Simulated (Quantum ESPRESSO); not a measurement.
# LuInN2 (invented, started as alpha-NaFeO2): band edges, effective masses and transport, part 2 of 8

Wanted: the gap, valleys, effective masses and constant-relaxation-time transport of LuInN2 (invented, started as alpha-NaFeO2).

Quantum ESPRESSO 7.5; DFT PBE, scalar-relativistic, plane waves, SSSP efficiency pseudopotentials.

So far, gap on the ground-state mesh (eV): step 2 (a first look on a coarse mesh) 1.82.

### 3. Relaxation

Band edges move by tens of meV for each per cent of volume, so cell and ions are relaxed before anything is read from the bands.

File relax.in:

```
 &control
    calculation='vc-relax',
    prefix='x',
    outdir='./tmp',
    pseudo_dir='./pseudo',
    tprnfor=.true.,
    tstress=.true.,
    forc_conv_thr=2.0d-05,
    etot_conv_thr=1.0d-07,
    nstep=40,
 /
 &system
    ibrav=0,
    nat=4,
    ntyp=3,
    ecutwfc=60.0,
    ecutrho=480.0,
    occupations='fixed',
    nbnd=26,
 /
 &electrons
    conv_thr=1.0d-11,
    mixing_beta=0.7,
    electron_maxstep=100,
 /
 &ions
 /
 &cell
    press_conv_thr=0.1,
 /
ATOMIC_SPECIES
 In    114.8180  In.upf
 Lu    174.9668  Lu.upf
 N      14.0070  N.upf
CELL_PARAMETERS angstrom
     1.619274876    0.934888786    5.288528000
    -1.619274876    0.934888786    5.288528000
     0.000000000   -1.869777571    5.288528000
ATOMIC_POSITIONS crystal
 In     0.000000000   0.000000000   0.000000000
 Lu     0.500000000   0.500000000   0.500000000
 N      0.250000000   0.250000000   0.250000000
 N      0.750000000   0.750000000   0.750000000
K_POINTS automatic
 9 9 9 0 0 0
```

Started as:

```console
> OMP_NUM_THREADS=1 mpirun -n 4 pw.x -nk 4 -in relax.in > relax.out
```

What it wrote:

```text
[banner, memory and clock lines left out]
Program PWSCF v.7.5

     file In.upf: wavefunction(s)  5S renormalized
     file Lu.upf: wavefunction(s)  6S 0P 5D 0D 0F renormalized
     Message from routine setup:
     using ibrav=0 with symmetry is DISCOURAGED, use correct ibrav instead

     G-vector sticks info

     bravais-lattice index     =            0
     lattice parameter (alat)  =      10.6001  a.u.
     unit-cell volume          =     324.1628 (a.u.)^3
     number of atoms/cell      =            4
     number of atomic types    =            3
     number of electrons       =        48.00
     number of Kohn-Sham states=           26
     kinetic-energy cutoff     =      60.0000  Ry
     charge density cutoff     =     480.0000  Ry
     scf convergence threshold =      1.0E-11
     mixing beta               =       0.7000
     number of iterations used =            8  plain     mixing
     energy convergence thresh.=      1.0E-07
     force convergence thresh. =      2.0E-05
     press convergence thresh. =      1.0E-01
     Exchange-correlation= PBE
                           (   1   4   3   4   0   0   0)
     nstep                     =           40

     celldm(1)=  10.600100  celldm(2)=   0.000000  celldm(3)=   0.000000
     celldm(4)=   0.000000  celldm(5)=   0.000000  celldm(6)=   0.000000

     crystal axes: (cart. coord. in units of alat)
               a(1) = (   0.288675   0.166667   0.942809 )
               a(2) = (  -0.288675   0.166667   0.942809 )
               a(3) = (   0.000000  -0.333333   0.942809 )

     reciprocal axes: (cart. coord. in units 2 pi/alat)
               b(1) = (  1.732050  1.000000  0.353553 )
               b(2) = ( -1.732050  1.000000  0.353553 )
               b(3) = ( -0.000000 -1.999999  0.353553 )

     PseudoPot. # 1 for In read from file:
     ./pseudo/In.upf
     Pseudo is Ultrasoft + core correction, Zval = 13.0
     Using radial grid of 1241 points,  6 beta functions with:
                l(1) =   0
                l(2) =   0
                l(3) =   1
                l(4) =   1
                l(5) =   2
                l(6) =   2
     Q(r) pseudized with 0 coefficients

     PseudoPot. # 2 for Lu read from file:
     ./pseudo/Lu.upf
     Pseudo is Projector augmented-wave + core cor, Zval = 25.0
     Shape of augmentation charge: BESSEL
     Using radial grid of 1118 points,  8 beta functions with:
                l(1) =   0
                l(2) =   0
                l(3) =   1
                l(4) =   1
                l(5) =   2
                l(6) =   2
                l(7) =   3
                l(8) =   3
     Q(r) pseudized with 0 coefficients

     PseudoPot. # 3 for N  read from file:
     ./pseudo/N.upf
     Pseudo is Ultrasoft + core correction, Zval =  5.0
     Using radial grid of 1085 points,  4 beta functions with:
                l(1) =   0
                l(2) =   0
[...]
Q(r) pseudized with 0 coefficients

     atomic species   valence    mass     pseudopotential
     In               13.00   114.81800     In( 1.00)
     Lu               25.00   174.96680     Lu( 1.00)
     N                 5.00    14.00700     N ( 1.00)

     12 Sym. Ops., with inversion, found

   Cartesian axes

     site n.     atom                  positions (alat units)
         1        In     tau(   1) = (   0.0000000   0.0000000   0.0000000  )
         2        Lu     tau(   2) = (   0.0000000   0.0000000   1.4142135  )
         3        N      tau(   3) = (   0.0000000   0.0000000   0.7071068  )
         4        N      tau(   4) = (   0.0000000   0.0000000   2.1213203  )

     number of k points=    85
                       cart. coord. in units 2pi/alat
        k(    1) = (   0.0000000   0.0000000   0.0000000), wk =   0.0027435
        k(    2) = (  -0.0000000  -0.2222222   0.0392837), wk =   0.0164609
        k(    3) = (  -0.0000000  -0.4444443   0.0785674), wk =   0.0164609
        k(    4) = (  -0.0000000  -0.6666665   0.1178511), wk =   0.0164609
        k(    5) = (  -0.0000000  -0.8888886   0.1571348), wk =   0.0164609
        k(    6) = (  -0.1924500  -0.1111111   0.0785674), wk =   0.0164609
        k(    7) = (  -0.1924500  -0.3333332   0.1178511), wk =   0.0329218
        k(    8) = (  -0.1924500  -0.5555554   0.1571348), wk =   0.0329218
        k(    9) = (  -0.1924500  -0.7777776   0.1964186), wk =   0.0329218
        k(   10) = (  -0.1924500   0.9999997  -0.1178511), wk =   0.0329218
        k(   11) = (  -0.1924500   0.7777776  -0.0785674), wk =   0.0329218
        k(   12) = (  -0.1924500   0.5555554  -0.0392837), wk =   0.0329218
        k(   13) = (  -0.1924500   0.3333332  -0.0000000), wk =   0.0164609
        k(   14) = (  -0.3849001  -0.2222222   0.1571348), wk =   0.0164609
        k(   15) = (  -0.3849001  -0.4444443   0.1964186), wk =   0.0329218
        k(   16) = (  -0.3849001  -0.6666665   0.2357023), wk =   0.0329218
[...]
Dense  grid:    57537 G-vectors     FFT dimensions: (  75,  75,  75)

     Smooth grid:    20281 G-vectors     FFT dimensions: (  54,  54,  54)

     Initial potential from superposition of free atoms

     starting charge      47.9925, renormalised to      48.0000
     Starting wfcs are   49 randomized atomic wfcs
     Checking if some PAW data can be deallocated...

     per-process dynamical memory:   111.9 Mb

     Self-consistent Calculation

     iteration #  1     ecut=    60.00 Ry     beta= 0.70
     Davidson diagonalization with overlap
     ethr =  1.00E-02,  avg # of iterations =  2.0

     total energy              =   -1264.85663555 Ry
     estimated scf accuracy    <       1.34334042 Ry

     iteration #  2     ecut=    60.00 Ry     beta= 0.70
     Davidson diagonalization with overlap
     ethr =  2.80E-03,  avg # of iterations =  4.9

     total energy              =   -1265.19242227 Ry
     estimated scf accuracy    <       1.97778022 Ry

     iteration #  3     ecut=    60.00 Ry     beta= 0.70
     Davidson diagonalization with overlap
     ethr =  2.80E-03,  avg # of iterations =  4.0

     total energy              =   -1265.56052789 Ry
     estimated scf accuracy    <       0.01810407 Ry

     iteration #  4     ecut=    60.00 Ry     beta= 0.70
     Davidson diagonalization with overlap
     ethr =  3.77E-05,  avg # of iterations =  5.6

     total energy              =   -1265.57105407 Ry
     estimated scf accuracy    <       0.00216937 Ry

     iteration #  5     ecut=    60.00 Ry     beta= 0.70
     Davidson diagonalization with overlap
     ethr =  4.52E-06,  avg # of iterations =  5.2

     total energy              =   -1265.57146950 Ry
[...]
per-process dynamical memory:   116.5 Mb

     Self-consistent Calculation

[...]
c_bands:  1 eigenvalues not converged
     c_bands:  1 eigenvalues not converged
     c_bands:  1 eigenvalues not converged
[...]
total energy              =   -1265.59867735 Ry
[...]
iteration # 11     ecut=    60.00 Ry     beta= 0.70
     Davidson diagonalization with overlap
     ethr =  2.41E-11,  avg # of iterations =  8.4

     total energy              =   -1265.59867739 Ry
     estimated scf accuracy    <          4.4E-09 Ry

     iteration # 12     ecut=    60.00 Ry     beta= 0.70
     Davidson diagonalization with overlap
     ethr =  9.11E-12,  avg # of iterations =  2.9

     total energy              =   -1265.59867739 Ry
     estimated scf accuracy    <          5.8E-09 Ry

     iteration # 13     ecut=    60.00 Ry     beta= 0.70
     Davidson diagonalization with overlap
     ethr =  9.11E-12,  avg # of iterations =  2.0

     total energy              =   -1265.59867739 Ry
     estimated scf accuracy    <          1.4E-09 Ry

     iteration # 14     ecut=    60.00 Ry     beta= 0.70
     Davidson diagonalization with overlap
     ethr =  2.87E-12,  avg # of iterations =  4.0

     total energy              =   -1265.59867739 Ry
     estimated scf accuracy    <          3.5E-11 Ry

     iteration # 15     ecut=    60.00 Ry     beta= 0.70
     Davidson diagonalization with overlap
     ethr =  1.00E-13,  avg # of iterations =  4.4

     total energy              =   -1265.59867739 Ry
     estimated scf accuracy    <          2.3E-11 Ry

     iteration # 16     ecut=    60.00 Ry     beta= 0.70
     Davidson diagonalization with overlap
     ethr =  1.00E-13,  avg # of iterations =  3.9

     total energy              =   -1265.59867739 Ry
     estimated scf accuracy    <          5.9E-12 Ry

     iteration # 17     ecut=    60.00 Ry     beta= 0.70
     Davidson diagonalization with overlap
     ethr =  1.00E-13,  avg # of iterations =  1.0

     total energy              =   -1265.59867739 Ry
     estimated scf accuracy    <          2.0E-13 Ry

     iteration # 18     ecut=    60.00 Ry     beta= 0.70
     Davidson diagonalization with overlap
     ethr =  1.00E-13,  avg # of iterations =  1.0

     End of self-consistent calculation

          k = 0.0000 0.0000 0.0000 (  2827 PWs)   bands (ev):

[...]
k = 0.0000-0.2125 0.0388 (  2816 PWs)   bands (ev):

[...]
k = 0.0000-0.4250 0.0775 (  2823 PWs)   bands (ev):

[...]
k = 0.0000-0.8500 0.1550 (  2827 PWs)   bands (ev):

[...]
k =-0.3681 0.8500-0.0388 (  2829 PWs)   bands (ev):

[...]
k =-0.3681 0.6375-0.0000 (  2818 PWs)   bands (ev):

[...]
k =-0.5521 1.1688-0.0388 (  2829 PWs)   bands (ev):

[...]
k =-0.5521 0.9563-0.0000 (  2840 PWs)   bands (ev):

[...]
k =-0.7361 1.2750-0.0000 (  2822 PWs)   bands (ev):

[...]
k = 0.0000 0.4250 0.0388 (  2821 PWs)   bands (ev):

[...]
k =-0.1840 1.1688-0.0388 (  2814 PWs)   bands (ev):

[...]
k =-0.1840 0.9563-0.0000 (  2823 PWs)   bands (ev):

[...]
k =-0.3681 1.2750-0.0000 (  2827 PWs)   bands (ev):

[...]
k =-0.5521-0.3188 0.3488 (  2824 PWs)   bands (ev):

[...]
k = 0.7361 0.4250-0.1938 (  2826 PWs)   bands (ev):

[...]
k = 0.7361 0.2125-0.1550 (  2826 PWs)   bands (ev):

[...]
k = 0.5521 0.3188-0.1163 (  2820 PWs)   bands (ev):

[...]
k =-0.0000-0.2125 0.2713 (  2800 PWs)   bands (ev):

[...]
k =-0.0000-0.4250 0.3100 (  2814 PWs)   bands (ev):

[...]
k = 0.0000 1.2750-0.0000 (  2828 PWs)   bands (ev):

[...]
k = 0.0000 1.0625 0.0388 (  2825 PWs)   bands (ev):

[...]
k = 0.0000 0.8500 0.0775 (  2828 PWs)   bands (ev):

[...]
k =-0.1840-0.1063 0.3100 (  2809 PWs)   bands (ev):

[...]
k =-0.1840-0.3188 0.3488 (  2806 PWs)   bands (ev):

[...]
k =-0.3681-0.2125 0.3875 (  2811 PWs)   bands (ev):

[...]
k =-0.3681 1.2750 0.1163 (  2823 PWs)   bands (ev):

[...]
k =-0.3681 1.0625 0.1550 (  2827 PWs)   bands (ev):

[...]
k = 1.1042 0.6375-0.2325 (  2816 PWs)   bands (ev):

[...]
k = 1.1042 0.4250-0.1938 (  2821 PWs)   bands (ev):

[...]
k = 0.9202 0.5313-0.1550 (  2816 PWs)   bands (ev):

[...]
k =-0.0000 0.0000 0.3488 (  2791 PWs)   bands (ev):

[...]
k =-0.0000-0.2125 0.3875 (  2805 PWs)   bands (ev):

[...]
k =-0.0000 1.4876 0.0775 (  2817 PWs)   bands (ev):

[...]
17.4269  18.1610

          k = 0.0000 1.2750 0.1163 (  2811 PWs)   bands (ev):

[...]
17.4038  17.9341

          k =-0.1840-0.1063 0.4263 (  2799 PWs)   bands (ev):

[...]
18.0086  18.1537

          k =-0.1840 1.5938 0.1163 (  2808 PWs)   bands (ev):

[...]
17.7966  18.6840

          k =-0.1840 1.3813 0.1550 (  2824 PWs)   bands (ev):

[...]
17.6677  18.3665

          k = 1.2883 0.7438-0.1938 (  2819 PWs)   bands (ev):

[...]
1.0615   1.3581   2.3074   9.4225  11.1041  11.3566  11.3614  11.4465
    11.4845  11.4982  11.5392  11.9946  12.7484  12.9506  13.7983  13.8356
    17.7174  18.0582

          k =-0.0000 0.0000 0.4651 (  2800 PWs)   bands (ev):

   -39.9186 -10.8502 -10.4034 -10.4034   0.7285   0.9061   0.9061   1.0032
     1.0634   1.0634   1.3303   9.9877  11.3410  11.3410  11.4181  11.4449
    11.4980  11.4980  11.5665  12.0771  12.6282  12.6282  14.6947  14.6947
    17.6018  18.3691

          k =-0.0000 1.7001 0.1550 (  2794 PWs)   bands (ev):

   -39.9153 -10.8325 -10.4779 -10.4184   0.6161   0.8057   0.9382   0.9705
     1.0572   1.2353   1.6181   9.8084  11.3020  11.3454  11.4110  11.4318
    11.4945  11.5404  11.6664  11.7916  12.7464  13.1673  13.8741  14.3857
    17.9388  18.2873

     highest occupied, lowest unoccupied level (ev):    14.6947   15.9048

!    total energy              =   -1265.59867739 Ry
     estimated scf accuracy    <          1.3E-14 Ry

     The total energy is the sum of the following terms:
     one-electron contribution =    -437.03799875 Ry
     hartree contribution      =     219.76152537 Ry
     xc contribution           =    -100.28600521 Ry
     ewald contribution        =    -455.67833907 Ry
     one-center paw contrib.   =    -492.35785973 Ry

     convergence has been achieved in  18 iterations

     Forces acting on atoms (cartesian axes, Ry/au):

     atom    1 type  1   force =    -0.00000000   -0.00000000    0.00000000
     atom    2 type  2   force =    -0.00000000   -0.00000000   -0.00000000
     atom    3 type  3   force =     0.00000000    0.00000000    0.00004312
     atom    4 type  3   force =     0.00000000   -0.00000000   -0.00004312

     Total force =     0.000061     Total SCF correction =     0.000000

     Computing stress (Cartesian axis) and pressure

          total   stress  (Ry/bohr**3)                   (kbar)     P=       -0.13
  -0.00000125   0.00000000   0.00000000           -0.18        0.00        0.00
  -0.00000000  -0.00000125   0.00000000           -0.00       -0.18        0.00
   0.00000000   0.00000000  -0.00000020            0.00        0.00       -0.03

     XML data file, charge density, pseudopotentials, collected wavefunctions
```

Wall time 13 min (4 MPI ranks of Intel Xeon 6975P-C (Granite Rapids), shared host); peak memory 0.31 GiB; 51 min of CPU time.

Step by step:

| step | energy less that of the first step (eV) | largest force (eV/Å) | volume (Å³) |
| --- | --- | --- | --- |
| 1 | 0.0000 | 0.1914 | 48.04 |
| 2 | -0.3445 | 0.2489 | 53.59 |
| 3 | -0.3517 | 0.1665 | 53.34 |
| 4 | -0.3554 | 0.0516 | 53.19 |
| 5 | -0.3556 | 0.0205 | 53.22 |
| 6 | -0.3556 | 0.0079 | 53.24 |
| 7 | -0.3556 | 0.0009 | 53.25 |
| 8 | -0.3556 | 0.0001 | 53.25 |
| 9 | -0.3556 | 0.0002 | 53.25 |
| 10 | -0.3686 | 0.0011 | 53.25 |

| conventional cell, symmetrised | before | after | change |
| --- | --- | --- | --- |
| a (Å) | 3.239 | 3.387 | +4.6 % |
| b (Å) | 3.239 | 3.387 | +4.6 % |
| c (Å) | 15.866 | 16.082 | +1.4 % |
| volume (Å³/atom) | 12.01 | 13.31 | +10.8 % |

The atoms that moved most (Å, as changes of fractional coordinates times the final cell):

| atom | dx | dy | dz | length |
| --- | --- | --- | --- | --- |
| N4 | 0.000 | 0.000 | 0.020 | 0.020 |
| N3 | 0.000 | 0.000 | -0.020 | 0.020 |

The relaxed structure:

```cif
data_structure
_symmetry_space_group_name_H-M 'P 1'
_symmetry_Int_Tables_number 1
_cell_length_a 5.7061
_cell_length_b 5.7061
_cell_length_c 5.7061
_cell_angle_alpha 34.525
_cell_angle_beta 34.525
_cell_angle_gamma 34.525
_cell_volume 53.25
loop_
_atom_site_label
_atom_site_type_symbol
_atom_site_fract_x
_atom_site_fract_y
_atom_site_fract_z
_atom_site_occupancy
In1 In 0.00000 0.00000 0.00000 1
Lu2 Lu 0.50000 0.50000 0.50000 1
N3 N 0.24874 0.24874 0.24874 1
N4 N 0.75126 0.75126 0.75126 1
```

Numbers from this step:

```yaml
free_energy: -17219.3472 eV
energy_per_atom: -4304.8368 eV
volume_per_atom: 13.31 Å³
pressure: -0.013 GPa
gap_on_the_ground_state_mesh: 1.210 eV
```

The relaxation ends with a largest force of 0.0011 eV/Å.

(Continued in part 3 of 8.)

[Launcher and loader lines and one remark on files are left out of these logs.]

[Logs are printed without paths, hosts, clocks, repeated set-up lines and the standing remarks that a program may print on its own settings, such as how far it seeks lower states.]

[Hosts, paths, dates, database ids (printed as entryN), source tags and the programs' standing remarks are cut or masked in the printed files.]
